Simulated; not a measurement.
# Rh(110) / 3 layers Ir(110) / Rh(110): resistance against film thickness, part 3 of 3

How does the resistance across the layers grow with the film in Rh(110) / 3 layers Ir(110) / Rh(110)?

unnamed code; plane-wave DFT, PBE, PAW files; ballistic transport by layer matching (Landauer), zero bias.

So far. Step 6 (With 10 layers, k-mesh 14×10×1, film layers 10): The conductance of the junction is 2.0e15 S/m², 0.51 % under the 2.0e15 S/m² of the last finished run, within the error estimates, leads' steps apart, of 3 and 3.2 %.

## (7) All levels side by side

Times are for 4 threads of Intel Xeon 6975P-C (Granite Rapids), shared host. The runs compared:

| no. | film layers | area resistance that the stack adds (contact term taken off, spin by spin) (fΩ m²) | conductance of the junction (S/m²) | time | memory (GiB) |
| --- | --- | --- | --- | --- | --- |
| 1 | 3 | 0.04134 | 2.10e15 | 10 min | 3.1 |
| 2 | 5 | 0.06185 | 2.02e15 | 4.7 min | 3.8 |
| 3 | 6 | 0.06349 | 2.00e15 | 2.8 min | 2.2 |
| 4 | 8 | 0.07457 | 1.97e15 | 2.9 min | 2.6 |
| 5 | 10 | 0.07527 | 1.96e15 | 3.3 min | 3.1 |

## (8) With 5 layers

The run is repeated with changed settings as a check of sensitivity.

This step: plane-wave DFT, PBE, PAW files; ballistic transport by layer matching (Landauer), zero bias; changed: output.transmission.temperature = 200.0, output.transmission.e_range = [0, 2], output.transmission.de = 0.1.

System of this step: Rh(110) / 5 layers Ir(110) / Rh(110). The cell holds 17 atoms: 12 Rh and 5 Ir. Cell: a = 2.689 Å, b = 3.803 Å, c = 23.170 Å, α = 85.3°, β = 86.7°, γ = 90.0°. It derives from Rh and Ir. Regions: lead, 12 atoms (12 Rh); films, 5 atoms (5 Ir). The structure is stacked along c, and the current runs across the ab planes.

File input.yaml:

```yaml
crystal:
  lattice:
    - [2.6891977995, 0.0, 0.0]
    - [0.0, 3.8031, 0.0]
    - [1.3445988998, 1.90155, 23.0525344397]
  atoms:
    - { symbol: Rh, position: [0.9854181012, 0.9854181012, 0.0291637977] }
    - { symbol: Rh, position: [0.4562543035, 0.4562543035, 0.087491393] }
    - { symbol: Rh, position: [0.9270905059, 0.9270905059, 0.1458189883] }
    - { symbol: Rh, position: [0.3979267082, 0.3979267082, 0.2041465836] }
    - { symbol: Rh, position: [0.8687629105, 0.8687629105, 0.2624741789] }
    - { symbol: Rh, position: [0.3395991129, 0.3395991129, 0.3208017742] }
    - { symbol: Ir, position: [0.8100137712, 0.8100137712, 0.3799724575] }
    - { symbol: Ir, position: [0.2800068856, 0.2800068856, 0.4399862288] }
    - { symbol: Ir, position: [0.75, 0.75, 0.5] }
    - { symbol: Ir, position: [0.2199931144, 0.2199931144, 0.5600137712] }
    - { symbol: Ir, position: [0.6899862288, 0.6899862288, 0.6200275425] }
    - { symbol: Rh, position: [0.1604008871, 0.1604008871, 0.6791982258] }
    - { symbol: Rh, position: [0.6312370895, 0.6312370895, 0.7375258211] }
    - { symbol: Rh, position: [0.1020732918, 0.1020732918, 0.7958534164] }
    - { symbol: Rh, position: [0.5729094941, 0.5729094941, 0.8541810117] }
    - { symbol: Rh, position: [0.0437456965, 0.0437456965, 0.912508607] }
    - { symbol: Rh, position: [0.5145818988, 0.5145818988, 0.9708362023] }
kpoints:
  mp_grid: { grid: [14, 10, 2] }
hamiltonian:
  xc: pbe
scf:
  occupations: { method: fermi_dirac, width: 0.1 }
output:
  transmission:
    leads: [[0, 1]]
    kmesh: [28, 20]
    e_range: [0, 2]
    de: 0.1
    temperature: 200.0
  write_potential: true
  write_density: true
  volumetric_format: npy
```

Run with:

```bash
$ dft run input.yaml --threads 4 --pin off --max-ram 8192MiB --backend cpu --events-out ev --progress --plain --runs-dir out
```

Numbers of over 12 decimals in the logs are rounded to 6 here.

Log:

```text
[...]
Crystal: 17 atoms, lattice volume = 235.765 Å³
Basis set: ecut = 420 eV, 4635 PW (Γ)
Bands: 174, of which v1, the nominal top of the filled ones, is band 145 counted from 1 (144 counted from 0)
Symmetry: 2 space group operations
k-points: 144 of 280
[...]
SCF iter   1: F=—  HF=-136511.461584 eV  |F-HF|=—  |Δ(HF+E_count)|=         —  Δρ=4.78e-3  dr2=2.83e-1  ethr=1.77e-3  ⟨swp⟩=5.3  Hψ=78195  notcnv=0  defer=655
[...]
SCF iter   8: F=-136511.472761 eV  HF=-136511.472761 eV  |F-HF|=1.14e-8  |Δ(HF+E_count)|=   4.89e-9  Δρ=9.94e-7  dr2=1.24e-8  ethr=3.46e-11  ⟨swp⟩=2.0  Hψ=41167  notcnv=0
SCF 1 converged in 8 iterations: F = -136511.472761 eV  dr2 = 1.24e-8
[...]
transmission: 1412 of 14100 steps passed
transmission: 2820 of 14100 steps passed
[...]
transmission: 14100 of 14100 steps passed
SCF converged after 8 iterations
Free energy (F): -136511.472761 eV
[...]
Internal energy: -136510.786198 eV  (E = F + TS)
E sigma→0 (E₀):  -136511.129480 eV
Entropy (-TS):   -0.686562 eV (-40.386 meV/atom)
Fermi energy:    23.395845 eV
[...]
--- Band table (eV; the first three rows and the last of 144) ---
  k-point 0: bands = [... 141 lower, 22.4419, 22.7443, 22.7718, 22.8619, 22.8765, 23.2553, 23.2645, 23.5687, ... 25 higher]
  k-point 1: bands = [... 141 lower, 22.5332, 22.8023, 22.8387, 22.9518, 23.1318, 23.1852, 23.2333, 23.2697, ... 25 higher]
  k-point 2: bands = [... 141 lower, 22.4623, 22.6508, 22.7274, 23.0087, 23.0720, 23.1181, 23.1649, 23.5783, ... 25 higher]
  k-point 143: bands = [... 141 lower, 23.8847, 23.9136, 23.9287, 23.9498, 23.9651, 24.0642, 24.1548, 24.2021, ... 25 higher]
--- Transmission ---
  basis      : 89 plane waves across, 50 finite elements along
  points     : 282, standing for a mesh of 28 x 20
[...]
channels       : 3.032143e0 a spin
    conductance    : none, the energies end too early or step too widely for 200 K: set another output.transmission.e_range or a lower de, or, where they end at an eighth of basis.ecutwfc, a higher one
    slowest decay  : 0.0290 /Å at (0.3929, 0.3500)
  junction   : crystal 0 to crystal 0, 0.00 to 20.36 Å
    transmission   : 2.661455e0 a spin
[...]
```

Run time: 4.5 min. Hardware: 4 threads of Intel Xeon 6975P-C (Granite Rapids), shared host; peak memory 3.9 GiB.

This step gave:

| Quantity | Value |
| --- | --- |
| free energy | -136511.4728 eV |
| energy at zero smearing | -136511.1295 eV |
| Fermi energy | 23.40 eV |
| step of the lead's potential | 9.2 meV |

Per spin. The transmission, zone mean by energy, zero at the Fermi level:

| energy (eV) | transmission, zone mean |
| --- | --- |
| 0.000 | 2.66 |
| 0.100 | 2.67 |
| 0.200 | 2.69 |
| 0.300 | 2.62 |
| 0.400 | 2.53 |
| 0.500 | 2.27 |
| 0.600 | 1.82 |
| 0.700 | 1.46 |
| 0.800 | 1.25 |
| 0.900 | 1.11 |
| 1.000 | 0.900 |
| 1.100 | 0.936 |
| 1.200 | 0.974 |
| 1.300 | 0.979 |
| 1.400 | 0.999 |
| 1.500 | 1.02 |
| 1.600 | 1.04 |
| 1.700 | 1.07 |
| 1.800 | 1.08 |
| 1.900 | 1.10 |
| 2.000 | 1.11 |

With these settings the solved energies don't cover or resolve the Fermi function, so the program prints no conductance.

## (9) Outcome

| Quantity | Value |
| --- | --- |
| area resistance, 3 layers | 0.0413 fΩ m² |
| area resistance, 5 layers | 0.0618 fΩ m² |
| area resistance, 6 layers | 0.0635 fΩ m² |
| area resistance, 8 layers | 0.0746 fΩ m² |
| area resistance, 10 layers | 0.0753 fΩ m² |

What this shows: The stack adds 0.041 fΩ m² with 3 layers and 0.075 fΩ m² with 10. From 5 to 10 layers it grows by 22 %, though no single step exceeds the two runs' error estimates together; nothing scatters inside a perfect film, so this is no ohmic growth. Atoms sit on ideal sites and aren't relaxed. Spin-orbit coupling is left out, which matters for Ir. The program's estimate of the error from the leads' steps alone runs to 52 %, although the steps are small; only longer leads would test it. Ir(110) is compressed by 0.95 % in plane to fit Rh(110), at its own atomic volume.

[Logs are printed without paths, hosts, clocks, repeated set-up lines and the standing remarks that a program may print on its own settings, such as how far it seeks lower states.]

[Hosts, paths, dates, database ids (printed as entryN), source tags and the programs' standing remarks are cut or masked in the printed files.]
